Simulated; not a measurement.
## From PBE to G0W0: SnSeS (1T monolayer (Janus))

How far does one-shot GW move the PBE gap of SnSeS (1T monolayer (Janus))?

Main program and level: unnamed code; PBE, then G0W0 on it, plane waves, PAW.

### Step 1. Set-up

The cell holds 3 atoms: 1 Sn, 1 S and 1 Se. Cell: a = 3.739 Å, b = 3.739 Å, c = 33.300 Å, α = 90.0°, β = 90.0°, γ = 120.0°. Vacuum lies along c.

The start is a generated structure, not a measured one. The Coulomb interaction is cut off across the vacuum.

### Step 2. Relaxing the structure

The structure is relaxed first.

This step: DFT, PBE, plane waves, PAW; PAW set soft_1.

Input file input.yaml:

```yaml
crystal:
  lattice:
    - [3.73855967, 0.0, 0.0]
    - [-1.869279835, 3.2376876478, 0.0]
    - [0.0, 0.0, 33.3]
  atoms:
    - { symbol: Sn, position: [0.0, 0.0, 0.5] }
    - { symbol: S, position: [0.3333333333, 0.6666666667, 0.5456191881] }
    - { symbol: Se, position: [0.6666666667, 0.3333333333, 0.4543808119] }
  periodic: [true, true, false]
kpoints:
  mp_grid: { grid: [6, 6, 1] }
hamiltonian:
  xc: pbe
  pseudopotentials: { kind: paw, paw: { folder: soft_1 } }
scf:
  occupations: { method: fermi_dirac, width: 0.02 }
relax:
  f_tol: 0.01
  max_steps: 100
  cell: {}
```

Run with:

```bash
$ dft run input.yaml --threads 8 --pin off --max-ram 17510MiB --backend cpu --events-out ev --progress --plain --runs-dir out
```

Numbers of over 12 decimals in the logs are rounded to 6 here.

The program printed:

```text
Engine: dft, aarch64-unknown-linux-gnu
Pseudopotentials: kind: paw
Pseudopotential: Sn, paw, valence charge 14, recommended cutoff 420 eV (normal), soft_1/Sn.paw
Pseudopotential: S, paw, valence charge 6, recommended cutoff 420 eV (normal), soft_1/S.paw
Pseudopotential: Se, paw, valence charge 16, recommended cutoff 420 eV (normal), soft_1/Se.paw
Functional definition: PBE
  parameter kappa = 0.804
  parameter beta = 0.066725
  exchange = pbe_x(kappa = kappa, mu = beta*pi^2/3)
  correlation = pbe_c(beta = beta)
Crystal: 3 atoms, lattice volume = 403.073 Å³
Basis set: ecut = 420 eV, 7899 PW (Γ), exchange–correlation on 50×50×450 points (8 copies of the dense FFT grid, shifted against one another)
Bands: 22, of which v1, the nominal top of the filled ones, is band 18 counted from 1 (17 counted from 0)
Symmetry: 6 space group operations
Space group: P3m1 (ITA 156), of the structure as read, at distance tolerance 7.4e-5 Å
k-points: 7 of 36 (time reversal used)
Non-local potential: Sn, projectors of the file, l = 0: 2, l = 1: 2, l = 2: 2, l = 3: 1
Non-local potential: S, projectors of the file, l = 0: 2, l = 1: 2, l = 2: 1
Non-local potential: Se, projectors of the file, l = 0: 2, l = 1: 2, l = 2: 3, l = 3: 1
PAW form: soft (Blöchl's): semilocal exchange-correlation on the pseudo side does not see the compensation charge
PAW one-centre angular grid: Sn, 590 points (default); XC on 64 Gauss nodes
PAW one-centre angular grid: S, 110 points (default); XC on 64 Gauss nodes
PAW one-centre angular grid: Se, 590 points (default); XC on 64 Gauss nodes
Initial density: superposition of atomic densities (neutral atoms: chi_scale 0, normalization atom)
Initial wavefunctions: pseudopotential atomic-orbital guess
Functional: x = pbe(κ = 0.804, μ = 0.219515), c = pbe(β = 0.066725)
SCF iter   1: F=—  HF=-12396.833959 eV  |F-HF|=—  |Δ(HF+E_count)|=         —  Δρ=1.56e-2  dr2=1.81e0  ethr=3.10e-3  ⟨swp⟩=17.0  Hψ=1337  notcnv=0
preconditioner: auto → Resta (q_TF=auto, 1.824 Å⁻¹)  ε∞=1.4  [insulator: Δε(μ)=1.461 eV  Ē_g=15.474 eV  σ=0.020 eV  W_gap=1.00  n_scr=18 (ndim 8)  ℏωp=9.4 eV  f_vac=0.789  D(μ)=0.00/eV (n_scr^D=0)  ε∞_Penn≈1.4  vacuum switching on, ρ_ref=1.7e-2 e/Å³]
SCF iter   2: F=—  HF=-12396.660736 eV  |F-HF|=—  |Δ(HF+E_count)|=   1.73e-1  Δρ=1.00e-2  dr2=2.50e0  ethr=3.10e-3  ⟨swp⟩=5.0  Hψ=418  notcnv=0
SCF iter   3: F=—  HF=-12396.529591 eV  |F-HF|=—  |Δ(HF+E_count)|=   1.31e-1  Δρ=6.81e-3  dr2=1.24e0  ethr=3.10e-3  ⟨swp⟩=4.7  Hψ=394  notcnv=0
SCF iter   4: F=—  HF=-12396.415561 eV  |F-HF|=—  |Δ(HF+E_count)|=   1.14e-1  Δρ=3.79e-3  dr2=1.91e-1  ethr=3.10e-3  ⟨swp⟩=2.9  Hψ=215  notcnv=0
SCF iter   5: F=—  HF=-12396.392962 eV  |F-HF|=—  |Δ(HF+E_count)|=   2.26e-2  Δρ=1.34e-3  dr2=1.15e-2  ethr=5.30e-4  ⟨swp⟩=4.0  Hψ=267  notcnv=0
SCF iter   6: F=—  HF=-12396.392514 eV  |F-HF|=—  |Δ(HF+E_count)|=   4.48e-4  Δρ=2.25e-4  dr2=1.79e-4  ethr=3.21e-5  ⟨swp⟩=3.7  Hψ=298  notcnv=0
SCF iter   7: F=—  HF=-12396.392608 eV  |F-HF|=—  |Δ(HF+E_count)|=   9.40e-5  Δρ=5.39e-5  dr2=8.91e-6  ethr=4.98e-7  ⟨swp⟩=3.9  Hψ=363  notcnv=0
SCF iter   8: F=—  HF=-12396.392611 eV  |F-HF|=—  |Δ(HF+E_count)|=   3.40e-6  Δρ=1.50e-5  dr2=1.34e-6  ethr=2.47e-8  ⟨swp⟩=2.6  Hψ=297  notcnv=0
SCF iter   9: F=-12396.392612 eV  HF=-12396.392612 eV  |F-HF|=8.63e-8  |Δ(HF+E_count)|=   1.72e-7  Δρ=5.45e-6  dr2=8.80e-8  ethr=2.78e-10  ⟨swp⟩=6.3  Hψ=923  notcnv=0
SCF 1 converged in 9 iterations: F = -12396.392612 eV  dr2 = 8.80e-8
  greatest PAW one-centre occupation: 1.000 electrons in one spin orbital (limit 2), on the Se atom at site 2 (counted from 0), in its partial waves of l = 2
relax step   1: F+E_penalty+E_count = -12396.39261172 eV  Δ(F+E_penalty+E_count) = +0.000e0 eV  max|allowed force component| = 1.421e0 eV/Å  Δτ_max = 0.0000 Å  P = +1.885 N/m  Ω = 403.073 Å³  fix = [c, alpha, beta]  reactions: c +0.000 N/m  (9 SCF iters, dr2 threshold 1.00e-7 eV, accepted)
[...]
relax step   2: F+E_penalty+E_count = -12396.32712000 eV  Δ(F+E_penalty+E_count) = +6.549e-2 eV  max|allowed force component| = 1.833e0 eV/Å  Δτ_max = 0.1442 Å  P = -0.137 N/m  Ω = 410.568 Å³  energy of the carried Pulay correction = -1.010e-4 eV  fix = [c, alpha, beta]  (8 SCF iters, dr2 threshold 3.00e-7 eV, rejected (line search))
[...]
relax step   3: F+E_penalty+E_count = -12396.46809425 eV  Δ(F+E_penalty+E_count) = -7.548e-2 eV  max|allowed force component| = 2.313e-1 eV/Å  Δτ_max = 0.0616 Å  P = -0.035 N/m  Ω = 414.693 Å³  energy of the carried Pulay correction = -1.559e-4 eV  fix = [c, alpha, beta]  reactions: c -0.000 N/m  (13 SCF iters, accepted)
[...]
relax step   4: F+E_penalty+E_count = -12396.46976727 eV  Δ(F+E_penalty+E_count) = -1.673e-3 eV  max|allowed force component| = 3.198e-2 eV/Å  Δτ_max = 0.0114 Å  P = +0.039 N/m  Ω = 413.124 Å³  energy of the carried Pulay correction = -1.351e-4 eV  fix = [c, alpha, beta]  reactions: c +0.000 N/m  (7 SCF iters, dr2 threshold 3.00e-7 eV, accepted)
[...]
relax step   5: F+E_penalty+E_count = -12396.46986529 eV  Δ(F+E_penalty+E_count) = -9.802e-5 eV  max|allowed force component| = 1.379e-3 eV/Å  Δτ_max = 0.0036 Å  P = -0.003 N/m  Ω = 413.877 Å³  energy of the carried Pulay correction = -1.451e-4 eV  fix = [c, alpha, beta]  reactions: c -0.000 N/m  (5 SCF iters, dr2 threshold 6.39e-8 eV, accepted)
[...]
relax step   6: F+E_penalty+E_count = -12396.47000707 eV  Δ(F+E_penalty+E_count) = -1.418e-4 eV  max|allowed force component| = 1.503e-3 eV/Å  Δτ_max = 0.0000 Å  P = -0.003 N/m  Ω = 413.877 Å³  fix = [c, alpha, beta]  reactions: c -0.000 N/m  stress off target by 2.73e-3 N/m on what of the cell is left free  SCF on the basis re-selected at this cell (its energy is not comparable with the rows above)  (9 SCF iters)
basis re-selected at this cell: Δ(F+E_penalty+E_count) = -1.418e-4 eV, ΔP = -0.000 N/m vs the last step (what re-selecting the basis moved, of the pressure what is left beyond the Pulay correction that the steps carried, after the strain that the cell walked since its last selection, with what the two solves' SCF thresholds leave and, on support functions, any second-order correction that the steps lacked; it is no measure of the basis error at this ecutwfc). The dense FFT grid was sized anew with the basis: this SCF ran on 27×27×225 points, the steps before it on 25×25×225, so part of this shift can come from that change (see relax.cell in the input reference). [rest of the remark cut]
SCF converged after 9 iterations
Free energy (F): -12396.470007 eV
Harris-Foulkes:  -12396.470007 eV  (|F-HF|=3.78e-10)
Internal energy: -12396.470007 eV  (E = F + TS)
E sigma→0 (E₀):  -12396.470007 eV
Fermi energy:    -5.768530 eV
--- Per-component energies (eV) ---
  E_band       = -979.890231
  E_kinetic    = 382.991445
  E_local      = -69052.311503  (includes V_loc(G=0)·N_el)
  E_nonlocal   = -174.885635
  E_hartree    = 34320.090319
  E_xc         = -298.188271
  E_vxc        = -251.234944  (∫ρ·V_xc dr)
  E_paw        = -7110.305621  (= ΣΔE_a)
  E_vpaw       = -524.630178  (= ΣTr[D̂ρ^β])
  E_aug_tail   = -0.000086  (compensation charges beyond the density's cutoff)
  E_ewald      = 29536.139345
  E_smearing   = -0.000000  (= −TS)
  E_closure    = 0.000000  (closes the sum)
  Σ components = -12396.470007   (vs F -12396.470007, Δ=0.00e0)
--- Forces (eV/Å), atoms counted from 1 ---
  atom   1  Sn     0.00000000    -0.00000000     0.00098298
  atom   2  S      0.00000000     0.00000000    -0.00150321
  atom   3  Se     0.00000000    -0.00000000     0.00052011
  max |Σ_I F_I| component: 1.16e-7 eV/Å
--- 2D stress c σ (N/m, compression-positive) ---
       -0.002729       0.000000       0.000000
       -0.000000      -0.002729       0.000000
        0.000000       0.000000      -0.000000
  P = ½ c Tr σ = -0.0027 N/m
--- Relaxed structure (5 steps of the walk, 4 accepted, 1 SCFs on fresh bases) ---
  F+E_penalty+E_count = -12396.47000707 eV   max|allowed force component| = 1.503e-3 eV/Å   (the final SCF, on the basis selected at the relaxed cell)
  cell:  # Å, volume = 413.8768 Å³
    - [3.788332, 0.0, 0]
    - [-1.894166, 3.280792, 0]
    - [0, 0, 33.3]
  atoms:
    - { symbol: Sn, position: [1.0333230031483507e-18, 0, 0.501567] }
    - { symbol: S, position: [0.333333, 0.666667, 0.545304] }
    - { symbol: Se, position: [0.666667, 0.333333, 0.453128] }
```

Wall time 6.9 s (8 threads of Arm Neoverse V1, shared host); peak memory 0.77 GiB; 48 s of CPU time.

Relaxation path:

| step | energy less that of the first step (eV) | largest force component (eV/Å) | volume (Å³) |
| --- | --- | --- | --- |
| 1 | 0.0000 | 1.4209 | 403.07 |
| 2 | 0.0655 | 1.8328 | 410.57 |
| 3 | -0.0755 | 0.2313 | 414.69 |
| 4 | -0.0772 | 0.0320 | 413.12 |
| 5 | -0.0773 | 0.0014 | 413.88 |
| 6* | -0.0774 | 0.0015 | 413.88 |

Relaxation steps marked * repeat the geometry before them on a plane-wave basis chosen anew for their cell, so energy and pressure can jump there. Relaxation step 2 was tried and not accepted.

Forces are held to the 6 operations that the run works with; a distortion that breaks them can't arise in this run.

| cell as run | before | after | change |
| --- | --- | --- | --- |
| a (Å) | 3.739 | 3.788 | +1.3 % |
| b (Å) | 3.739 | 3.788 | +1.3 % |

The atoms that moved most (Å, along periodic axes as changes of fractional coordinates times the final cell, across vacuum about the mean position):

| atom | dx | dy | dz | length |
| --- | --- | --- | --- | --- |
| Sn1 | 0.000 | 0.000 | 0.052 | 0.052 |
| Se3 | 0.000 | 0.000 | -0.042 | 0.042 |
| S2 | 0.000 | 0.000 | -0.010 | 0.010 |

The relaxed structure:

```cif
data_structure
_symmetry_space_group_name_H-M 'P 1'
_symmetry_Int_Tables_number 1
_cell_length_a 3.7883
_cell_length_b 3.7883
_cell_length_c 33.3000
_cell_angle_alpha 90.000
_cell_angle_beta 90.000
_cell_angle_gamma 120.000
_cell_volume 413.88
loop_
_atom_site_label
_atom_site_type_symbol
_atom_site_fract_x
_atom_site_fract_y
_atom_site_fract_z
_atom_site_occupancy
Sn1 Sn 0.00000 0.00000 0.50157 1
S2 S 0.33333 0.66667 0.54530 1
Se3 Se 0.66667 0.33333 0.45313 1
```

### Step 3. Bands along the symmetry lines

Levels along a band path and on the mesh show where this functional puts the band edges.

The cell differs from the one that the last finished run ended in (c 33.300 → 29.300 Å).

Input file input.yaml:

```yaml
crystal:
  lattice:
    - [3.7883324457, 0.0, 0.0]
    - [-1.8941662229, 3.280792136, 0.0]
    - [0.0, 0.0, 29.3]
  atoms:
    - { symbol: Sn, position: [0.0, 0.0, 0.5026720531] }
    - { symbol: S, position: [0.3333333333, 0.6666666667, 0.5523797942] }
    - { symbol: Se, position: [0.6666666667, 0.3333333333, 0.4476202058] }
  periodic: [true, true, false]
kpoints:
  mp_grid: { grid: [6, 6, 1] }
  band_path:
    path:
      - [0, 0, 0]
      - [0.5, 0, 0]
      - [0.3333333333333, 0.3333333333333, 0]
      - [0, 0, 0]
    npoints: 10
hamiltonian:
  xc: pbe
  pseudopotentials: { kind: paw, paw: { folder: soft_1 } }
scf:
  occupations: { method: fermi_dirac, width: 0.02 }
  n_extra_bands: 5
output:
  eigenvalues: true
  forces: true
  stress: true
  write_density: true
  write_potential: true
  elf: true
  volumetric_format: npy
```

The program printed:

```text
[...]
Crystal: 3 atoms, lattice volume = 364.162 Å³
Basis set: ecut = 420 eV, 7093 PW (Γ), exchange–correlation on 54×54×400 points (8 copies of the dense FFT grid, shifted against one another)
Bands: 23, of which v1, the nominal top of the filled ones, is band 18 counted from 1 (17 counted from 0)
Symmetry: 6 space group operations
[...]
k-points: 7 of 36 (time reversal used)
[...]
SCF iter   1: F=—  HF=-12396.885774 eV  |F-HF|=—  |Δ(HF+E_count)|=         —  Δρ=1.61e-2  dr2=1.56e0  ethr=3.10e-3  ⟨swp⟩=16.3  Hψ=1443  notcnv=0
[...]
SCF iter  10: F=-12396.470002 eV  HF=-12396.470002 eV  |F-HF|=4.28e-8  |Δ(HF+E_count)|=   9.60e-8  Δρ=2.73e-6  dr2=5.19e-8  ethr=2.78e-10  ⟨swp⟩=25.4  Hψ=1755  notcnv=0
SCF 1 converged in 10 iterations: F = -12396.470002 eV  dr2 = 5.19e-8
[...]
NSCF: frozen V_eff on 31 k-points
SCF converged after 10 iterations
Free energy (F): -12396.470002 eV
[...]
Internal energy: -12396.470002 eV  (E = F + TS)
E sigma→0 (E₀):  -12396.470002 eV
Fermi energy:    -5.768610 eV
[...]
--- Forces (eV/Å), atoms counted from 1 ---
  atom   1  Sn    -0.00000000    -0.00000000     0.00096468
  atom   2  S      0.00000000     0.00000000    -0.00148118
  atom   3  Se     0.00000000    -0.00000000     0.00052967
  max |Σ_I F_I| component: 1.32e-5 eV/Å
--- 2D stress c σ (N/m, compression-positive) ---
       -0.002781       0.000000       0.000000
        0.000000      -0.002781       0.000000
        0.000000       0.000000       0.000000
  P = ½ c Tr σ = -0.0028 N/m
--- Band table (eV; the first three rows and the last of 7) ---
  k-point 0: bands = [... 14 lower, -7.1457, -7.1457, -6.2524, -6.2524, -4.5988, -2.9804, -1.4559, -1.4559, ... 1 higher]
  k-point 1: bands = [... 14 lower, -7.6411, -7.4674, -7.1672, -6.3102, -3.9810, -2.2162, -1.1833 (-1.1833°), -0.9099, ... 1 higher]
  k-point 2: bands = [... 14 lower, -8.4407, -8.3477, -6.9789, -6.5292, -4.7787, -1.9089, -0.5746 (-0.5746°), -0.3195, ... 1 higher]
  k-point 6: bands = [... 14 lower, -9.7748, -9.4854, -7.1600, -7.0216, -4.2243, -0.7617, -0.6465, 0.4700, ... 1 higher]
  ° read free of the cell's end (the report's vacuum.weakly_bound_levels)
```

Elapsed: 3 s, on 8 threads; peak memory 0.79 GiB.

This step gave:

| Quantity | Value |
| --- | --- |
| filled bands | 18 |
| gap | 0.9725 eV |
| valence top at | Γ |
| conduction bottom at | M |
| least direct gap | 1.365 eV |
| cell height | 29.30 Å |
| thickness between outer atoms | 3.069 Å |
| ionisation potential (top face) | 6.422 eV |
| electron affinity (top face) | 5.449 eV |

Over mesh and path the gap is 0.973 eV, from k = Γ to k = (0.500, 0.000, 0.000). The least direct gap found is 1.365 eV, at k = (0.500, 0.000, 0.000).

The electronic bands at the labelled points (eV, zero at the top of the highest nominally filled band):

| point | band 15 | band 16 | band 17 | band 18 | band 19 | band 20 | band 21 | band 22 |
| --- | --- | --- | --- | --- | --- | --- | --- | --- |
| Γ | -0.89 | -0.89 | 0.00 | 0.00 | 1.65 | 3.27 | 4.80 | 4.80 |
| halfway | -1.86 | -1.77 | -0.81 | -0.16 | 1.97 | 4.26 | 5.65 | 5.72 |
| M | -2.38 | -2.22 | -0.71 | -0.39 | 0.97 | 4.26 | 5.72 | 5.93 |
| halfway | -3.15 | -2.48 | -0.89 | -0.67 | 1.71 | 5.26 | 5.55 | 5.98 |
| K | -3.52 | -3.23 | -0.91 | -0.77 | 2.03 | 5.49 | 5.61 | 6.72 |
| halfway | -2.81 | -1.50 | -0.95 | -0.49 | 2.26 | 4.91 | 5.22 | 5.81 |
| Γ | -0.89 | -0.89 | 0.00 | 0.00 | 1.65 | 3.27 | 4.80 | 4.80 |

Valence density in the ca plane at fractional y = 0.000, with atoms of Sn within 0.2 Å of it. It is the smooth field of the valence electrons, not physical close to the nuclei.

Ten steps, logarithmic in the rise over the least value, from '0' (0 e/Å³) to '9' (11 e/Å³), each cell a mean:
```
00000000000000001258985210000000000000000000
00000000000000011235663211000000000000000000
00000000000000112223332221100000000000000000
00000000000001122222122222100000000000000000
00000000000001223221112222110000000000000000
00000000000001222221112222100000000000000000
00000000000001122222222221100000000000000000
00000000000000111234543211000000000000000000
00000000000000011247875210000000000000000000
00000000000000001269996310000000000000000000
```
Columns run along c (16.0 Å, from fractional 0.25 to 0.80 of the cell), rows up along a (3.8 Å). Atoms in or near the plane, at fractional coordinates: Sn at (0.50, 0.00).

Electrostatic potential energy in the ca plane at fractional y = 0.000, with atoms of Sn within 0.2 Å of it. With pseudopotentials it is smooth inside the atoms' cores, unlike the true potential.

Ten even steps from '0' (-26 eV) to '9' (0 eV), each cell a mean:
```
99999999999999999999861177016899999999999999
99999999999999999999874000047899999999999999
99999999999999999998887533578899999999999999
99999999999999999987777777777889999999999999
99999999999999999987678888887789999999999999
99999999999999999987678888887789999999999999
99999999999999999988877655678899999999999999
99999999999999999999875200268899999999999999
99999999999999999999872033027899999999999999
99999999999999999999860299216899999999999999
```
Columns run along c (16.0 Å, from fractional 0.20 to 0.75 of the cell; values clipped at the 3rd and 97th percentile), rows up along a (3.8 Å). Atoms in or near the plane, at fractional coordinates: Sn at (0.50, 0.00).

(Continued in part 2 of 2.)

[Paths, hosts, dates, memory and timing lines, banners, echoed tables and standing remarks are left out of the program output.]

[Logs are printed without paths, hosts, clocks, repeated set-up lines and the standing remarks that a program may print on its own settings, such as how far it seeks lower states.]

[Runs of the session that timed out or met a known fault of the program may be left out.]

[Cells called generated may have been cut or substituted from an entry of the Crystallography Open Database or the Materials Project.]

[Hosts, paths, dates, database ids (printed as entryN), source tags and the programs' standing remarks are cut or masked in the printed files.]
